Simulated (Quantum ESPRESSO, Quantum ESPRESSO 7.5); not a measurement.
# Pd(111), 5 layers against a metal electrode, stepped through the charge of the slab

Wanted: a table for Pd(111), 5 layers against a metal electrode against the charge of the slab, and what can be fitted to it.

Calculated with Quantum ESPRESSO 7.5; plane-wave DFT, PBE, GBRV ultrasoft pseudopotentials.

## Step 1: Set-up

Symmetry: Fm-3m, No. 225, cubic system. The conventional cell has a = 3.890 Å, b = 3.890 Å, c = 3.890 Å, α = 90.00°, β = 90.00°, γ = 90.00°. Pd has 12 Pd at 2.75 Å nearest.

Set-up: The slab is relaxed neutral, then held. ESM with bc3: vacuum below and a metal electrode about 6 Å above the top atoms. Cold smearing of 0.02 Ry. Charges are set per cell from the starting area. The slabs take the lattice constants of the bulk relaxed by the same program.

Members 2, 3, 4.5, 6, 7 and 8 took the same steps and show in the table alone.

## Step 2: Variable-cell relaxation of the reference

The bulk crystal is relaxed in cell and atoms; the members are built on its lattice constants.

Contents of ref.vc.in:

```
&control
  prefix = 'ref.vc'
  outdir = './out'
  pseudo_dir = './pseudo'
  nstep = 40
  forc_conv_thr = 0.0003
  calculation = 'vc-relax'
/
&system
  ibrav = 0
  nat = 1
  ntyp = 1
  ecutwfc = 50
  ecutrho = 250
  occupations = 'smearing'
  smearing = 'mv'
  degauss = 0.02
/
&electrons
  conv_thr = 1e-09
  mixing_beta = 0.4
  electron_maxstep = 120
/
&ions
/
&cell
  press_conv_thr = 0.3
/
ATOMIC_SPECIES
  Pd  106.4200  pd_pbe_v1.4.uspp.F.UPF
CELL_PARAMETERS angstrom
  0.00000000000000 1.94500000000000 1.94500000000000
  1.94500000000000 0.00000000000000 1.94500000000000
  1.94500000000000 1.94500000000000 0.00000000000000
ATOMIC_POSITIONS crystal
  Pd  0.000000000000 0.000000000000 0.000000000000
K_POINTS automatic
  18 18 18 0 0 0
```

Run with:

```console
$ OMP_NUM_THREADS=1 mpirun -n 4 pw.x -nk 4 -in ref.vc.in > ref.vc.out
```

The log of the run:

```text
Program PWSCF v.7.5 starts
[citation notice left out]

     Parallel version (MPI & OpenMP), running on       4 processor cores
     Number of MPI processes:                 4
     Threads/MPI process:                     1

     MPI processes distributed on     1 nodes
[...]
Current dimensions of program PWSCF are:
     Max number of different atomic species (ntypx) = 10
     Max number of k-points (npk) =  40000
     Max angular momentum in pseudopotentials (lmaxx) =  4
     Message from routine setup:
     using ibrav=0 with symmetry is DISCOURAGED, use correct ibrav instead

     K-points division:     npool     =       4
     Subspace diagonalization in iterative solution of the eigenvalue problem:
     a serial algorithm will be used

     G-vector sticks info
     --------------------
     sticks:   dense  smooth     PW     G-vecs:    dense   smooth      PW
     Sum         463     367    121                 6615     4693     941

     Using Slab Decomposition

     bravais-lattice index     =            0
     lattice parameter (alat)  =       5.1980  a.u.
     unit-cell volume          =      99.3083 (a.u.)^3
     number of atoms/cell      =            1
     number of atomic types    =            1
     number of electrons       =        16.00
     number of Kohn-Sham states=           12
     kinetic-energy cutoff     =      50.0000  Ry
     charge density cutoff     =     250.0000  Ry
     scf convergence threshold =      1.0E-09
     mixing beta               =       0.4000
     number of iterations used =            8  plain     mixing
     energy convergence thresh.=      1.0E-04
     force convergence thresh. =      3.0E-04
     press convergence thresh. =      3.0E-01
     Exchange-correlation=  SLA  PW   PBX  PBC
                           (   1   4   3   4   0   0   0)
     nstep                     =           40

     celldm(1)=   5.197966  celldm(2)=   0.000000  celldm(3)=   0.000000
     celldm(4)=   0.000000  celldm(5)=   0.000000  celldm(6)=   0.000000

     crystal axes: (cart. coord. in units of alat)
               a(1) = (   0.000000   0.707107   0.707107 )
               a(2) = (   0.707107   0.000000   0.707107 )
               a(3) = (   0.707107   0.707107   0.000000 )

     reciprocal axes: (cart. coord. in units 2 pi/alat)
               b(1) = ( -0.707107  0.707107  0.707107 )
               b(2) = (  0.707107 -0.707107  0.707107 )
               b(3) = (  0.707107  0.707107 -0.707107 )

     PseudoPot. # 1 for Pd read from file:
     ./pseudo/pd_pbe_v1.4.uspp.F.UPF
     Pseudo is Ultrasoft + core correction, Zval = 16.0
     Generated by new atomic code, or converted to UPF format
     Using radial grid of  887 points,  6 beta functions with:
                l(1) =   0
                l(2) =   0
                l(3) =   1
                l(4) =   1
                l(5) =   2
                l(6) =   2
     Q(r) pseudized with  8 coefficients,  rinner =    1.130   1.130   1.130
                                                       1.130   1.130

     atomic species   valence    mass     pseudopotential
     Pd               16.00   106.42000     Pd( 1.00)

     48 Sym. Ops., with inversion, found

   Cartesian axes

     site n.     atom                  positions (alat units)
         1        Pd     tau(   1) = (   0.0000000   0.0000000   0.0000000  )

     number of k points=   195  Marzari-Vanderbilt smearing, width (Ry)=  0.0200

     Number of k-points >= 100: set verbosity='high' to print them.

     Dense  grid:     6615 G-vectors     FFT dimensions: (  27,  27,  27)

     Smooth grid:     4693 G-vectors     FFT dimensions: (  24,  24,  24)

     Estimated max dynamical RAM per process >      17.33 MB

     Estimated total dynamical RAM >      64.46 MB

     Initial potential from superposition of free atoms

     starting charge      15.5000, renormalised to      16.0000

     negative rho (up, down):  7.262E-02 0.000E+00
     Starting wfcs are   12 randomized atomic wfcs

     total cpu time spent up to now is        1.0 secs

     per-process dynamical memory:    17.9 Mb

     Self-consistent Calculation

     iteration #  1     ecut=    50.00 Ry     beta= 0.40
     Davidson diagonalization with overlap
     ethr =  1.00E-02,  avg # of iterations =  4.2

     negative rho (up, down):  7.178E-02 0.000E+00

     total cpu time spent up to now is        1.5 secs

     total energy              =    -198.47306982 Ry
     estimated scf accuracy    <       1.08858509 Ry

     iteration #  2     ecut=    50.00 Ry     beta= 0.40
[...]
negative rho (up, down):  7.235E-02 0.000E+00

[...]
total energy              =    -198.70062794 Ry
     estimated scf accuracy    <       0.01094935 Ry

     iteration #  3     ecut=    50.00 Ry     beta= 0.40
[...]
negative rho (up, down):  7.295E-02 0.000E+00

[...]
total energy              =    -198.70198506 Ry
     estimated scf accuracy    <       0.00168980 Ry

     iteration #  4     ecut=    50.00 Ry     beta= 0.40
[...]
negative rho (up, down):  7.299E-02 0.000E+00

[...]
total energy              =    -198.70205089 Ry
     estimated scf accuracy    <       0.00000337 Ry

     iteration #  5     ecut=    50.00 Ry     beta= 0.40
[...]
negative rho (up, down):  7.310E-02 0.000E+00

[...]
total energy              =    -198.70205213 Ry
     estimated scf accuracy    <       0.00000102 Ry

     iteration #  6     ecut=    50.00 Ry     beta= 0.40
[...]
negative rho (up, down):  7.310E-02 0.000E+00

[...]
total energy              =    -198.70205212 Ry
     estimated scf accuracy    <       0.00000054 Ry

     iteration #  7     ecut=    50.00 Ry     beta= 0.40
[...]
negative rho (up, down):  7.310E-02 0.000E+00

[...]
total energy              =    -198.70205222 Ry
     estimated scf accuracy    <          1.6E-09 Ry

     iteration #  8     ecut=    50.00 Ry     beta= 0.40
[...]
negative rho (up, down):  7.310E-02 0.000E+00

[...]
End of self-consistent calculation

     Number of k-points >= 100: set verbosity='high' to print the bands.

     the Fermi energy is    18.8119 ev

!    total energy              =    -198.70205222 Ry
     estimated scf accuracy    <          3.4E-10 Ry
     smearing contrib. (-TS)   =       0.00008104 Ry
[...]
negative rho (up, down):  7.423E-02 0.000E+00

[...]
End of self-consistent calculation

     Number of k-points >= 100: set verbosity='high' to print the bands.

     the Fermi energy is    17.7885 ev

!    total energy              =    -198.70311101 Ry
     estimated scf accuracy    <          5.3E-13 Ry
     smearing contrib. (-TS)   =       0.00007948 Ry
     internal energy E=F+TS    =    -198.70319049 Ry

     The total energy is F=E-TS. E is the sum of the following terms:
     one-electron contribution =     -46.36398276 Ry
     hartree contribution      =      36.52757776 Ry
     xc contribution           =     -31.34494634 Ry
     ewald contribution        =    -157.52183915 Ry

     convergence has been achieved in   4 iterations

     negative rho (up, down):  7.423E-02 0.000E+00

     Forces acting on atoms (cartesian axes, Ry/au):

     atom    1 type  1   force =     0.00000000    0.00000000    0.00000000

     Total force =     0.000000     Total SCF correction =     0.000000

     Computing stress (Cartesian axis) and pressure

     negative rho (up, down):  7.423E-02 0.000E+00
          total   stress  (Ry/bohr**3)                   (kbar)     P=        0.07
   0.00000051  -0.00000000   0.00000000            0.07       -0.00        0.00
  -0.00000000   0.00000051   0.00000000           -0.00        0.07        0.00
   0.00000000   0.00000000   0.00000051            0.00        0.00        0.07

     Energy error            =      1.6E-07 Ry
     Gradient error          =      0.0E+00 Ry/Bohr
     Cell gradient error     =      7.5E-02 kbar

     bfgs converged in   3 scf cycles and   2 bfgs steps
     (criteria: energy <  1.0E-04 Ry, force <  3.0E-04 Ry/Bohr, cell <  3.0E-01 kbar)

     End of BFGS Geometry Optimization

     Final enthalpy           =    -198.7031110105 Ry

     File ./out/ref.vc.bfgs deleted, as requested
Begin final coordinates
     new unit-cell volume =    103.42283 a.u.^3 (    15.32568 Ang^3 )
     density =     11.53062 g/cm^3

CELL_PARAMETERS (angstrom)
  -0.000000000   1.971499196   1.971499196
   1.971499196  -0.000000000   1.971499196
   1.971499196   1.971499196  -0.000000000

ATOMIC_POSITIONS (crystal)
Pd               0.0000000000        0.0000000000        0.0000000000
End final coordinates

[...]
Final scf calculation at the relaxed structure.
     The G-vectors are recalculated for the final unit cell
     Results may differ from those at the preceding step.

     G-vector sticks info
     --------------------
     sticks:   dense  smooth     PW     G-vecs:    dense   smooth      PW
     Sum         475     379    121                 6855     4957     941

     Using Slab Decomposition

     bravais-lattice index     =            0
     lattice parameter (alat)  =       5.1980  a.u.
     unit-cell volume          =     103.4228 (a.u.)^3
     number of atoms/cell      =            1
     number of atomic types    =            1
     number of electrons       =        16.00
     number of Kohn-Sham states=           12
     kinetic-energy cutoff     =      50.0000  Ry
     charge density cutoff     =     250.0000  Ry
     scf convergence threshold =      1.0E-11
     mixing beta               =       0.4000
     number of iterations used =            8  plain     mixing
     press convergence thresh. =      3.0E-01
     Exchange-correlation=  SLA  PW   PBX  PBC
                           (   1   4   3   4   0   0   0)

     celldm(1)=   5.197966  celldm(2)=   0.000000  celldm(3)=   0.000000
     celldm(4)=   0.000000  celldm(5)=   0.000000  celldm(6)=   0.000000

     crystal axes: (cart. coord. in units of alat)
               a(1) = (  -0.000000   0.716741   0.716741 )
               a(2) = (   0.716741  -0.000000   0.716741 )
               a(3) = (   0.716741   0.716741  -0.000000 )

     reciprocal axes: (cart. coord. in units 2 pi/alat)
               b(1) = ( -0.697602  0.697602  0.697602 )
               b(2) = (  0.697602 -0.697602  0.697602 )
               b(3) = (  0.697602  0.697602 -0.697602 )

     PseudoPot. # 1 for Pd read from file:
     ./pseudo/pd_pbe_v1.4.uspp.F.UPF
     Pseudo is Ultrasoft + core correction, Zval = 16.0
     Generated by new atomic code, or converted to UPF format
     Using radial grid of  887 points,  6 beta functions with:
                l(1) =   0
                l(2) =   0
                l(3) =   1
                l(4) =   1
                l(5) =   2
                l(6) =   2
     Q(r) pseudized with  8 coefficients,  rinner =    1.130   1.130   1.130
                                                       1.130   1.130

     atomic species   valence    mass     pseudopotential
     Pd               16.00   106.42000     Pd( 1.00)

     48 Sym. Ops., with inversion, found

   Cartesian axes

     site n.     atom                  positions (alat units)
         1        Pd     tau(   1) = (   0.0000000   0.0000000   0.0000000  )

     number of k points=   195  Marzari-Vanderbilt smearing, width (Ry)=  0.0200

     Number of k-points >= 100: set verbosity='high' to print them.

     Dense  grid:     6855 G-vectors     FFT dimensions: (  27,  27,  27)

     Smooth grid:     4957 G-vectors     FFT dimensions: (  24,  24,  24)

     Estimated max dynamical RAM per process >      17.89 MB

     Estimated total dynamical RAM >      66.53 MB

     Initial potential from superposition of free atoms

     starting charge      15.5000, renormalised to      16.0000

     negative rho (up, down):  7.390E-02 0.000E+00
     Starting wfcs are   12 randomized atomic wfcs

     total cpu time spent up to now is        8.6 secs

     per-process dynamical memory:    24.7 Mb

     Self-consistent Calculation

     iteration #  1     ecut=    50.00 Ry     beta= 0.40
     Davidson diagonalization with overlap
     ethr =  1.00E-06,  avg # of iterations = 10.0

     negative rho (up, down):  7.296E-02 0.000E+00

     total cpu time spent up to now is        9.5 secs

     total energy              =    -198.44935344 Ry
     estimated scf accuracy    <       1.15983342 Ry

[...]
iteration # 10     ecut=    50.00 Ry     beta= 0.40
[...]
negative rho (up, down):  7.423E-02 0.000E+00

[...]
End of self-consistent calculation

     Number of k-points >= 100: set verbosity='high' to print the bands.

     the Fermi energy is    17.7886 ev

!    total energy              =    -198.70318503 Ry
     estimated scf accuracy    <          2.4E-12 Ry
     smearing contrib. (-TS)   =       0.00007945 Ry
     internal energy E=F+TS    =    -198.70326449 Ry

     The total energy is F=E-TS. E is the sum of the following terms:
     one-electron contribution =     -46.36423302 Ry
     hartree contribution      =      36.52782500 Ry
     xc contribution           =     -31.34501733 Ry
     ewald contribution        =    -157.52183914 Ry

     convergence has been achieved in  10 iterations

     negative rho (up, down):  7.423E-02 0.000E+00

     Forces acting on atoms (cartesian axes, Ry/au):

     atom    1 type  1   force =     0.00000000    0.00000000    0.00000000

     Total force =     0.000000     Total SCF correction =     0.000000

     Computing stress (Cartesian axis) and pressure

     negative rho (up, down):  7.423E-02 0.000E+00
          total   stress  (Ry/bohr**3)                   (kbar)     P=        0.79
   0.00000534  -0.00000000   0.00000000            0.79       -0.00        0.00
  -0.00000000   0.00000534  -0.00000000           -0.00        0.79       -0.00
   0.00000000   0.00000000   0.00000534            0.00        0.00        0.79

[...]
=------------------------------------------------------------------------------=
   JOB DONE.
=------------------------------------------------------------------------------=
```

Elapsed: 13 s, on 4 MPI ranks of Intel Xeon Platinum 8488C (Sapphire Rapids), shared host; peak memory 0.27 GiB.

Relaxation path:

| step | energy less that of the first step (eV) | largest force (eV/Å) | volume (Å³) |
| --- | --- | --- | --- |
| 1 | 0.0000 | 0.0000 | 14.72 |
| 2 | -0.0144 | 0.0000 | 15.32 |
| 3 | -0.0144 | 0.0000 | 15.33 |
| 4 | -0.0154 | 0.0000 | 15.33 |

| conventional cell, symmetrised | before | after | change |
| --- | --- | --- | --- |
| a (Å) | 3.890 | 3.943 | +1.4 % |
| b (Å) | 3.890 | 3.943 | +1.4 % |
| c (Å) | 3.890 | 3.943 | +1.4 % |
| volume (Å³/atom) | 14.72 | 15.33 | +4.1 % |

Final coordinates:

```
Pd
1.0
     0.00000    1.97150    1.97150
     1.97150    0.00000    1.97150
     1.97150    1.97150    0.00000
Pd
1
Direct
  0.00000 0.00000 0.00000
```

 The last row is no step: it is a fresh SCF in the final cell with a new plane-wave basis, -1 meV from the row before.

This step gave:

- free energy: -2703.4946 eV
- Fermi energy: 17.79 eV

[end of part 1 of 4]

[Logs are printed without paths, hosts, clocks, repeated set-up lines and the standing remarks that a program may print on its own settings, such as how far it seeks lower states.]

[Hosts, paths, dates, database ids (printed as entryN), source tags and the programs' standing remarks are cut or masked in the printed files.]

[Maps of the electrostatic potential energy from the unnamed code leave out the sawtooth potential of an applied field or a dipole correction, so their vacuum need not be flat; planar profiles and work functions include it.]
